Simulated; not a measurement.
**Sn (Fd-3m, 2 atoms in the cell) under biaxial strain in the (001) plane**

Wanted: the shifts of the zone-centre modes of Sn (Fd-3m, 2 atoms in the cell) with strain.

Main program and level: unnamed code; DFT LDA, scalar-relativistic, plane waves, PAW; PAW set soft_1.

The database entry behind the starting cell differs from later determinations by our own check (about 0.3 % short, nanocrystals), so it need not match the best structure at ambient conditions.

**1. The structure**

It takes space group Fd-3m (No. 227, cubic). Conventional cell: a = 6.467 Å, b = 6.467 Å, c = 6.467 Å, α = 90.00°, β = 90.00°, γ = 90.00°. Nearest to Sn lie 4 Sn at 2.80 Å.

**2. Bringing the structure to rest**

The cell and atoms are relaxed, since residual forces and stress would shift the frequencies.

input.yaml

```yaml
crystal:
  lattice:
    - [0.0, 3.2333428, 3.2333428]
    - [3.2333428, 0.0, 3.2333428]
    - [3.2333428, 3.2333428, 0.0]
  atoms:
    - { symbol: Sn, position: [0.5, 0.5, 0.5] }
    - { symbol: Sn, position: [0.75, 0.75, 0.75] }
kpoints:
  mp_grid: { grid: [12, 12, 12] }
hamiltonian:
  xc: lda
  pseudopotentials: { kind: paw, paw: { folder: soft_1 }, xc_functional: pbe }
scf:
  occupations: { method: gaussian, width: 0.1 }
output:
  forces: true
  stress: true
  eigenvalues: true
  write_density: true
  write_potential: true
  elf: true
  volumetric_format: npy
relax:
  adjacent_minimum: "off"
  f_tol: 0.005
  max_steps: 80
  cell: { stress_tol: 0.05 }
```

The run is started by

```sh
$ dft run input.yaml --threads 4 --pin off --max-ram 10240MiB --backend cpu --events-out ev --progress --plain --runs-dir out
```

Numbers of over 12 decimals in the logs are rounded to 6 here.

Output:

```text
Engine: dft, aarch64-unknown-linux-gnu
Pseudopotentials: kind: paw
Pseudopotential: Sn, paw, valence charge 14, recommended cutoff 420 eV (normal), soft_1/Sn.paw
Functional definition: SPW92
  exchange = slater_x
  correlation = pw_c
Crystal: 2 atoms, lattice volume = 67.606 Å³
Basis set: ecut = 420 eV, 1363 PW (Γ)
Bands: 18, of which v1, the nominal top of the filled ones, is band 14 counted from 1 (13 counted from 0)
Symmetry: 48 space group operations
Space group: Fd-3m (ITA 227), of the structure as read, at distance tolerance 4.1e-5 Å
k-points: 72 of 1728
Non-local potential: Sn, projectors of the file, l = 0: 2, l = 1: 2, l = 2: 2, l = 3: 1
PAW form: soft (Blöchl's): semilocal exchange-correlation on the pseudo side does not see the compensation charge
PAW frozen core: Sn, regenerated for the run's functional, and the local potential with it (the file was generated under x = pbe(κ = 0.804, μ = 0.219515), c = pbe(β = 0.066725))
PAW one-centre angular grid: Sn, 590 points (default); XC on 64 Gauss nodes
Initial density: superposition of atomic densities (chi_scale 0.1, normalization cell)
Initial wavefunctions: pseudopotential atomic-orbital guess
Functional: x = slater, c = lda
SCF iter   1: F=—  HF=-11759.280407 eV  |F-HF|=—  |Δ(HF+E_count)|=         —  Δρ=2.28e-2  dr2=3.91e-1  ethr=3.10e-3  ⟨swp⟩=6.0  Hψ=6983  notcnv=0
preconditioner: auto → Kerker (q_TF=auto, 2.356 Å⁻¹)  [metal: Δε(μ)=0.044 eV  Ē_g=19.977 eV  σ=0.100 eV  W_gap=0.24  n_scr=14 (ndim 8)  ℏωp=23.9 eV  f_vac=0.003  D(μ)=0.17/eV (n_scr^D=0)]
SCF iter   2: F=—  HF=-11759.202741 eV  |F-HF|=—  |Δ(HF+E_count)|=   7.77e-2  Δρ=1.44e-2  dr2=1.84e-1  ethr=1.40e-3  ⟨swp⟩=2.0  Hψ=2134  notcnv=0
SCF iter   3: F=—  HF=-11759.151754 eV  |F-HF|=—  |Δ(HF+E_count)|=   5.10e-2  Δρ=3.13e-3  dr2=1.77e-2  ethr=6.57e-4  ⟨swp⟩=2.3  Hψ=1689  notcnv=0
SCF iter   4: F=—  HF=-11759.149217 eV  |F-HF|=—  |Δ(HF+E_count)|=   2.54e-3  Δρ=1.57e-3  dr2=3.05e-3  ethr=6.31e-5  ⟨swp⟩=2.0  Hψ=1572  notcnv=0
SCF iter   5: F=—  HF=-11759.149367 eV  |F-HF|=—  |Δ(HF+E_count)|=   1.50e-4  Δρ=2.55e-4  dr2=5.03e-5  ethr=1.09e-5  ⟨swp⟩=2.0  Hψ=1584  notcnv=0
SCF iter   6: F=—  HF=-11759.149384 eV  |F-HF|=—  |Δ(HF+E_count)|=   1.69e-5  Δρ=5.01e-5  dr2=1.38e-6  ethr=1.79e-7  ⟨swp⟩=2.0  Hψ=1600  notcnv=0
SCF iter   7: F=-11759.149386 eV  HF=-11759.149386 eV  |F-HF|=5.59e-8  |Δ(HF+E_count)|=   1.68e-6  Δρ=8.06e-6  dr2=3.03e-8  ethr=3.57e-10  ⟨swp⟩=9.7  Hψ=10299  notcnv=0
SCF 1 converged in 7 iterations: F = -11759.149386 eV  dr2 = 3.03e-8
  greatest PAW one-centre occupation: 0.992 electrons in one spin orbital (limit 2), on the Sn atom at site 1 (counted from 0), in its partial waves of l = 2
relax step   1: F+E_penalty+E_count = -11759.14938590 eV  Δ(F+E_penalty+E_count) = +0.000e0 eV  max|allowed force component| = 9.252e-18 eV/Å  Δτ_max = 0.0000 Å  P = +0.141 GPa  Ω = 67.606 Å³  (7 SCF iters, dr2 threshold 1.00e-7 eV, accepted)
Crystal: 2 atoms, lattice volume = 67.945 Å³
Initial density: handed on by an earlier stage of this run
Initial wavefunctions: those handed on with the density
iter 1 solved again at ethr=1.39e-7 eV; its pass at ethr=3.10e-3 eV (dr2=3.88e-5 eV) is discarded
SCF iter   1: F=—  HF=-11759.149436 eV  |F-HF|=—  |Δ(HF+E_count)|=         —  Δρ=1.66e-4  dr2=2.32e-5  ethr=1.39e-7  ⟨swp⟩=3.0  Hψ=7902  notcnv=0
preconditioner: auto → none  [insulator: Δε(μ)=0.115 eV  Ē_g=20.083 eV  σ=0.100 eV  W_gap=0.55  n_scr=14 (ndim 8)  ℏωp=23.8 eV  f_vac=0.084  D(μ)=0.25/eV (n_scr^D=0)  ε∞_Penn≈2.4]
SCF iter   2: F=—  HF=-11759.149431 eV  |F-HF|=—  |Δ(HF+E_count)|=   4.83e-6  Δρ=7.16e-5  dr2=3.85e-6  ethr=8.29e-8  ⟨swp⟩=1.0  Hψ=1296  notcnv=0
SCF iter   3: F=-11759.149430 eV  HF=-11759.149430 eV  |F-HF|=1.88e-8  |Δ(HF+E_count)|=   5.12e-7  Δρ=8.71e-6  dr2=4.31e-8  ethr=1.78e-10  ⟨swp⟩=9.7  Hψ=9929  notcnv=0
SCF 2 converged in 3 iterations: F = -11759.149430 eV  dr2 = 4.31e-8
relax step   2: F+E_penalty+E_count = -11759.14943038 eV  Δ(F+E_penalty+E_count) = -4.448e-5 eV  max|allowed force component| = 2.364e-17 eV/Å  Δτ_max = 0.0000 Å  P = -0.083 GPa  Ω = 67.945 Å³  energy of the carried Pulay correction = -1.559e-5 eV  (3 SCF iters, dr2 threshold 4.98e-8 eV, accepted)
Crystal: 2 atoms, lattice volume = 67.819 Å³
iter 1 solved again at ethr=2.10e-8 eV; its pass at ethr=3.10e-3 eV (dr2=5.89e-6 eV) is discarded
SCF iter   1: F=—  HF=-11759.149470 eV  |F-HF|=—  |Δ(HF+E_count)|=         —  Δρ=5.79e-5  dr2=3.01e-6  ethr=2.10e-8  ⟨swp⟩=3.0  Hψ=7887  notcnv=0
preconditioner: auto → none  [insulator: Δε(μ)=0.120 eV  Ē_g=20.089 eV  σ=0.100 eV  W_gap=0.57  n_scr=14 (ndim 8)  ℏωp=23.9 eV  f_vac=0.083  D(μ)=0.25/eV (n_scr^D=0)  ε∞_Penn≈2.4]
SCF iter   2: F=—  HF=-11759.149469 eV  |F-HF|=—  |Δ(HF+E_count)|=   6.86e-7  Δρ=2.46e-5  dr2=4.78e-7  ethr=1.08e-8  ⟨swp⟩=1.0  Hψ=1296  notcnv=0
SCF iter   3: F=-11759.149469 eV  HF=-11759.149469 eV  |F-HF|=1.22e-10  |Δ(HF+E_count)|=   8.02e-8  Δρ=2.73e-6  dr2=3.16e-9  ethr=6.16e-11  ⟨swp⟩=8.8  Hψ=9520  notcnv=0
SCF 3 converged in 3 iterations: F = -11759.149469 eV  dr2 = 3.16e-9
relax step   3: F+E_penalty+E_count = -11759.14946903 eV  Δ(F+E_penalty+E_count) = -3.866e-5 eV  max|allowed force component| = 6.014e-17 eV/Å  Δτ_max = 0.0000 Å  P = -0.000 GPa  Ω = 67.819 Å³  energy of the carried Pulay correction = -9.805e-6 eV  (3 SCF iters, dr2 threshold 1.73e-8 eV, accepted)
Initial wavefunctions: pseudopotential atomic-orbital guess (no wavefunctions were taken with the density)
iter 1 solved again at ethr=2.19e-7 eV; its pass at ethr=3.10e-3 eV (dr2=6.12e-5 eV) is discarded
SCF iter   1: F=—  HF=-11759.149477 eV  |F-HF|=—  |Δ(HF+E_count)|=         —  Δρ=2.72e-6  dr2=2.82e-9  ethr=2.19e-7  ⟨swp⟩=3.9  Hψ=11087  notcnv=0
eigensolver tolerance schedule: the retry pair's looser diagonalisation over-reported the residual by 21680.22 of it (diagonalisation noise at an unbounded share of the residual, at the tolerance the schedule requests for it); recorded, not acted on — ethr = c·dr2/N_el stays at c = 1.0e-1
SCF iter   2: F=—  HF=-11759.149477 eV  |F-HF|=—  |Δ(HF+E_count)|=   1.10e-7  Δρ=1.37e-6  dr2=6.48e-10  ethr=1.01e-11  ⟨swp⟩=3.0  Hψ=2646  notcnv=0
SCF iter   3: F=-11759.149477 eV  HF=-11759.149477 eV  |F-HF|=5.46e-12  |Δ(HF+E_count)|=  3.84e-10  Δρ=1.33e-7  dr2=1.10e-11  ethr=1.00e-12  ⟨swp⟩=5.8  Hψ=7299  notcnv=0
SCF 4 converged in 3 iterations: F = -11759.149477 eV  dr2 = 1.10e-11
relax step   4: F+E_penalty+E_count = -11759.14947724 eV  Δ(F+E_penalty+E_count) = -8.204e-6 eV  max|allowed force component| = 1.388e-17 eV/Å  Δτ_max = 0.0000 Å  P = -0.000 GPa  Ω = 67.819 Å³  stress off target by 3.90e-4 GPa  SCF on the basis re-selected at this cell (its energy is not comparable with the rows above)  (3 SCF iters)
basis re-selected at this cell: Δ(F+E_penalty+E_count) = -8.204e-6 eV, ΔP = +0.000 GPa vs the last step (what re-selecting the basis moved, of the pressure what is left beyond the Pulay correction that the steps carried, after the strain that the cell walked since its last selection, with what the two solves' SCF thresholds leave and, on support functions, any second-order correction that the steps lacked; it is no m [...]
SCF converged after 3 iterations
Free energy (F): -11759.149477 eV
Harris-Foulkes:  -11759.149477 eV  (|F-HF|=5.46e-12)
Internal energy: -11759.148248 eV  (E = F + TS)
E sigma→0 (E₀):  -11759.148863 eV
Entropy (-TS):   -0.001229 eV (-0.614 meV/atom)
Fermi energy:    7.622288 eV
--- Per-component energies (eV) ---
  E_band       = -252.383684
  E_kinetic    = 339.290411
  E_local      = -2620.407578  (includes V_loc(G=0)·N_el)
  E_nonlocal   = 299.015726
  E_hartree    = 1272.102560
  E_xc         = -250.079643
  E_vxc        = -162.400058  (∫ρ·V_xc dr)
  E_paw        = -8451.357610  (= ΣΔE_a)
  E_vpaw       = -652.087648  (= ΣTr[D̂ρ^β])
  E_aug_tail   = 0.000541  (compensation charges beyond the density's cutoff)
  E_ewald      = -2348.562437
  E_core_change = 0.849782  (= ΣΔE_core)
  E_smearing   = -0.001229  (= −TS)
  E_closure    = 0.000000  (closes the sum)
  Σ components = -11759.149477   (vs F -11759.149477, Δ=0.00e0)
--- Forces (eV/Å), atoms counted from 1 ---
  atom   1  Sn    -0.00000000     0.00000000    -0.00000000
  atom   2  Sn    -0.00000000    -0.00000000     0.00000000
  max |Σ_I F_I| component: 4.63e-17 eV/Å
--- Stress (GPa, compression-positive) ---
       -0.000390      -0.000000      -0.000000
       -0.000000      -0.000390       0.000000
       -0.000000       0.000000      -0.000390
  P = ⅓ Tr σ = -0.0004 GPa (-0.004 kbar)
--- Band table (eV; the first three rows and the last of 72) ---
  k-point 0: bands = [... 10 lower, -3.0722, 6.8404, 7.7319, 7.7319, 7.7319, 9.7968, 9.7968, 9.7968]
  k-point 1: bands = [... 10 lower, -3.0044, 6.0031, 7.5887, 7.5887, 8.1052, 9.9793, 9.9793, 10.0793]
  k-point 2: bands = [... 10 lower, -2.8040, 4.7554, 7.2839, 7.2839, 8.1160, 10.3648, 10.3648, 10.9468]
  k-point 71: bands = [... 10 lower, 0.0963, 0.0963, 4.5685, 4.5685, 11.0242, 11.0242, 11.6458, 11.6458]
--- Relaxed structure (3 steps of the walk, 3 accepted, 1 SCFs on fresh bases) ---
  F+E_penalty+E_count = -11759.14947724 eV   max|allowed force component| = 1.388e-17 eV/Å   (the final SCF, on the basis selected at the relaxed cell)
  cell:  # Å, volume = 67.8187 Å³
    - [0, 3.236730, 3.236730]
    - [3.236730, 0, 3.236730]
    - [3.236730, 3.236730, 0]
  atoms:
    - { symbol: Sn, position: [0.5, 0.5, 0.5] }
    - { symbol: Sn, position: [0.750000, 0.750000, 0.750000] }
```

Run time: 4.1 s. Hardware: 4 threads of Arm Neoverse V2, shared host; peak memory 0.38 GiB; 15 s of CPU time.

Relaxation path:

| step | energy less that of the first step (eV) | largest force component (eV/Å) | pressure (GPa) | volume (Å³) |
| --- | --- | --- | --- | --- |
| 1 | 0.0000 | 0.0000 | 0.14 | 67.61 |
| 2 | 0.0000 | 0.0000 | -0.08 | 67.94 |
| 3 | -0.0001 | 0.0000 | 0.00 | 67.82 |
| 4* | -0.0001 | 0.0000 | 0.00 | 67.82 |

Relaxation steps marked * repeat the geometry before them on a plane-wave basis chosen anew for their cell, so energy and pressure can jump there.

Forces are held to the 48 operations that the run works with; a distortion that breaks them can't arise in this run.

| conventional cell, symmetrised | before | after | change |
| --- | --- | --- | --- |
| a (Å) | 6.467 | 6.473 | +0.1 % |
| b (Å) | 6.467 | 6.473 | +0.1 % |
| c (Å) | 6.467 | 6.473 | +0.1 % |
| volume (Å³/atom) | 33.80 | 33.91 | +0.3 % |

Final coordinates:

```xyz
2
Lattice="0.0000 3.2367 3.2367 3.2367 0.0000 3.2367 3.2367 3.2367 0.0000" Properties=species:S:1:pos:R:3 pbc="T T T"
Sn    3.2367    3.2367    3.2367
Sn    4.8551    4.8551    4.8551
```

Numbers from this step:

```
pressure          : -3.90e-4 GPa
volume per atom   : 33.91 Å³
gap on the k-mesh : 0 eV
```

Valence density in the ac plane of a cell with a along [110], b along [-110] and c along [001] of the cube at fractional y = 0.000, with atoms of Sn within 0.2 Å of it. It is the smooth field of the valence electrons, not physical close to the nuclei.

Ten steps, logarithmic in the rise over the least value, from '0' (0 e/Å³) to '9' (11 e/Å³), each cell a mean:
```
98521000123799852100012379
76321000012477632100001247
33210000001233321000000123
21100000000112110000000011
10000000000011000000000001
00000000000000000000000000
00000000000000000000000000
00000000000000000000000000
00000010000000000001000000
00001121100000000112110000
00012333210000001233321000
00123676421000012367642100
00125899632100012589963210
11235899742111123589974211
22234788632222223478863222
54333455333355433345533335
87432222223688743222222368
98532111124799853211112479
```
Columns run along a (9.2 Å), rows up along c (6.5 Å), edges of the conventional cell, whose origin can differ from the input's. Atoms in or near the plane, at fractional coordinates: Sn at (0.00, 0.00), Sn at (0.50, 0.00), Sn at (0.25, 0.25), Sn at (0.75, 0.25).

ELF in the ac plane of a cell with a along [110], b along [-110] and c along [001] of the cube at fractional y = 0.000, with atoms of Sn within 0.2 Å of it. It is the smooth field of the valence electrons, not physical close to the nuclei.

Values, 10 rows by 16 columns, each cell a mean:
```
0.08 0.28 0.36 0.22 0.18 0.34 0.32 0.12 0.08 0.28 0.36 0.22 0.18 0.34 0.32 0.12
0.33 0.35 0.23 0.06 0.04 0.17 0.33 0.34 0.33 0.35 0.23 0.06 0.04 0.17 0.33 0.34
0.28 0.19 0.06 0.02 0.01 0.05 0.15 0.26 0.28 0.19 0.06 0.02 0.01 0.05 0.15 0.26
0.06 0.04 0.03 0.03 0.04 0.03 0.03 0.05 0.06 0.04 0.03 0.03 0.04 0.03 0.03 0.05
0.01 0.03 0.10 0.19 0.21 0.13 0.04 0.02 0.01 0.03 0.10 0.19 0.21 0.13 0.04 0.02
0.03 0.12 0.31 0.36 0.36 0.33 0.18 0.04 0.03 0.12 0.31 0.36 0.36 0.33 0.18 0.04
0.13 0.30 0.34 0.19 0.14 0.30 0.33 0.16 0.13 0.30 0.34 0.19 0.14 0.30 0.33 0.16
0.37 0.49 0.32 0.05 0.02 0.24 0.47 0.41 0.37 0.49 0.32 0.05 0.02 0.24 0.47 0.41
0.29 0.47 0.48 0.25 0.22 0.41 0.53 0.33 0.29 0.47 0.48 0.25 0.22 0.41 0.53 0.33
0.04 0.26 0.50 0.43 0.39 0.52 0.35 0.08 0.04 0.26 0.50 0.43 0.39 0.52 0.35 0.08
```
Columns run along a (9.2 Å), rows up along c (6.5 Å), edges of the conventional cell, whose origin can differ from the input's. Atoms in or near the plane, at fractional coordinates: Sn at (0.00, 0.00), Sn at (0.50, 0.00), Sn at (0.25, 0.25), Sn at (0.75, 0.25).

Electrostatic potential energy in the ac plane of a cell with a along [110], b along [-110] and c along [001] of the cube at fractional y = 0.000, with atoms of Sn within 0.2 Å of it. With pseudopotentials it is smooth inside the atoms' cores, unlike the true potential.

Ten even steps from '0' (-20 eV) to '9' (12 eV), each cell a mean:
```
93068999983079306899998307
10379999986101037999998610
35789999998633578999999863
88899999999888889999999988
99999999999999999999999999
99999999999999999999999999
99999999999999999999999999
99999999999999999999999999
99999999999999999999999999
99998888899999999888889999
99987534689999998753468999
99973000168999997300016899
99860387038999986038703899
88860599137888886059913788
67861153047766786115304776
02575100377300257510037730
50177766774035017776677403
95068888872199506888887219
```
Columns run along a (9.2 Å; values clipped at the 3rd and 97th percentile), rows up along c (6.5 Å), edges of the conventional cell, whose origin can differ from the input's. Atoms in or near the plane, at fractional coordinates: Sn at (0.00, 0.00), Sn at (0.50, 0.00), Sn at (0.25, 0.25), Sn at (0.75, 0.25).

In this step the volume went from 33.80 to 33.91 Å³/atom.

**3. Tight relaxation**

At this level the gap closes at Γ, and partly filled states there would soften the modes. So, after a tight relaxation on a Γ-centred mesh that is not shown, the volume is relaxed again on 12×12×12 points shifted off Γ, the mesh of all runs that follow.

input.yaml

```yaml
crystal:
  lattice:
    - [0.0, 3.2367298928, 3.2367298928]
    - [3.2367298928, 0.0, 3.2367298928]
    - [3.2367298928, 3.2367298928, 0.0]
  atoms:
    - { symbol: Sn, position: [0.5, 0.5, 0.5] }
    - { symbol: Sn, position: [0.75, 0.75, 0.75] }
kpoints:
  mp_grid: { grid: [12, 12, 12], shift: [0.5, 0.5, 0.5] }
hamiltonian:
  xc: lda
  pseudopotentials: { kind: paw, paw: { folder: soft_1 }, xc_functional: pbe }
scf:
  occupations: { method: gaussian, width: 0.015 }
output:
  forces: true
  stress: true
  eigenvalues: true
relax:
  adjacent_minimum: "off"
  f_tol: 0.001
  max_steps: 60
  cell: { stress_tol: 0.01, fix: [shape] }
```

Output:

```text
[...]
k-point 181: bands = [... 10 lower, -1.3801, 1.2771, 5.8505, 6.4350, 8.2018, 10.7666, 11.0852, 13.4919]
--- Relaxed structure (3 steps of the walk, 2 accepted, 1 SCFs on fresh bases) ---
[...]
cell:  # Å, volume = 67.7767 Å³
    - [0, 3.236062, 3.236062]
    - [3.236062, 0, 3.236062]
    - [3.236062, 3.236062, 0]
  atoms:
    - { symbol: Sn, position: [0.499941, 0.499941, 0.499941] }
    - { symbol: Sn, position: [0.750059, 0.750059, 0.750059] }
[key lines of the parts left out:]
SCF converged after 4 iterations
Free energy (F): -11759.149822 eV
Fermi energy:    7.669460 eV
P = ⅓ Tr σ = -0.0017 GPa (-0.017 kbar)
```

The job ended after 9.6 s (4 threads; peak memory 0.48 GiB; 37 s of CPU time).

Little changed from the start: no atom moved by 0.005 Å and no cell edge by 0.1 %.

Numbers from this step:

| Quantity | Value |
| --- | --- |
| pressure | -0.001704 GPa |
| volume per atom | 33.89 Å³ |

The largest force component left is 0.13 meV/Å and the pressure is -0.002 GPa, within the tolerances set. The cell now holds 33.89 Å³/atom.

(Part 1 of 2 ends here.)

[Logs are printed without paths, hosts, clocks, repeated set-up lines and the standing remarks that a program may print on its own settings, such as how far it seeks lower states.]

[Hosts, paths, dates, database ids (printed as entryN), source tags and the programs' standing remarks are cut or masked in the printed files.]
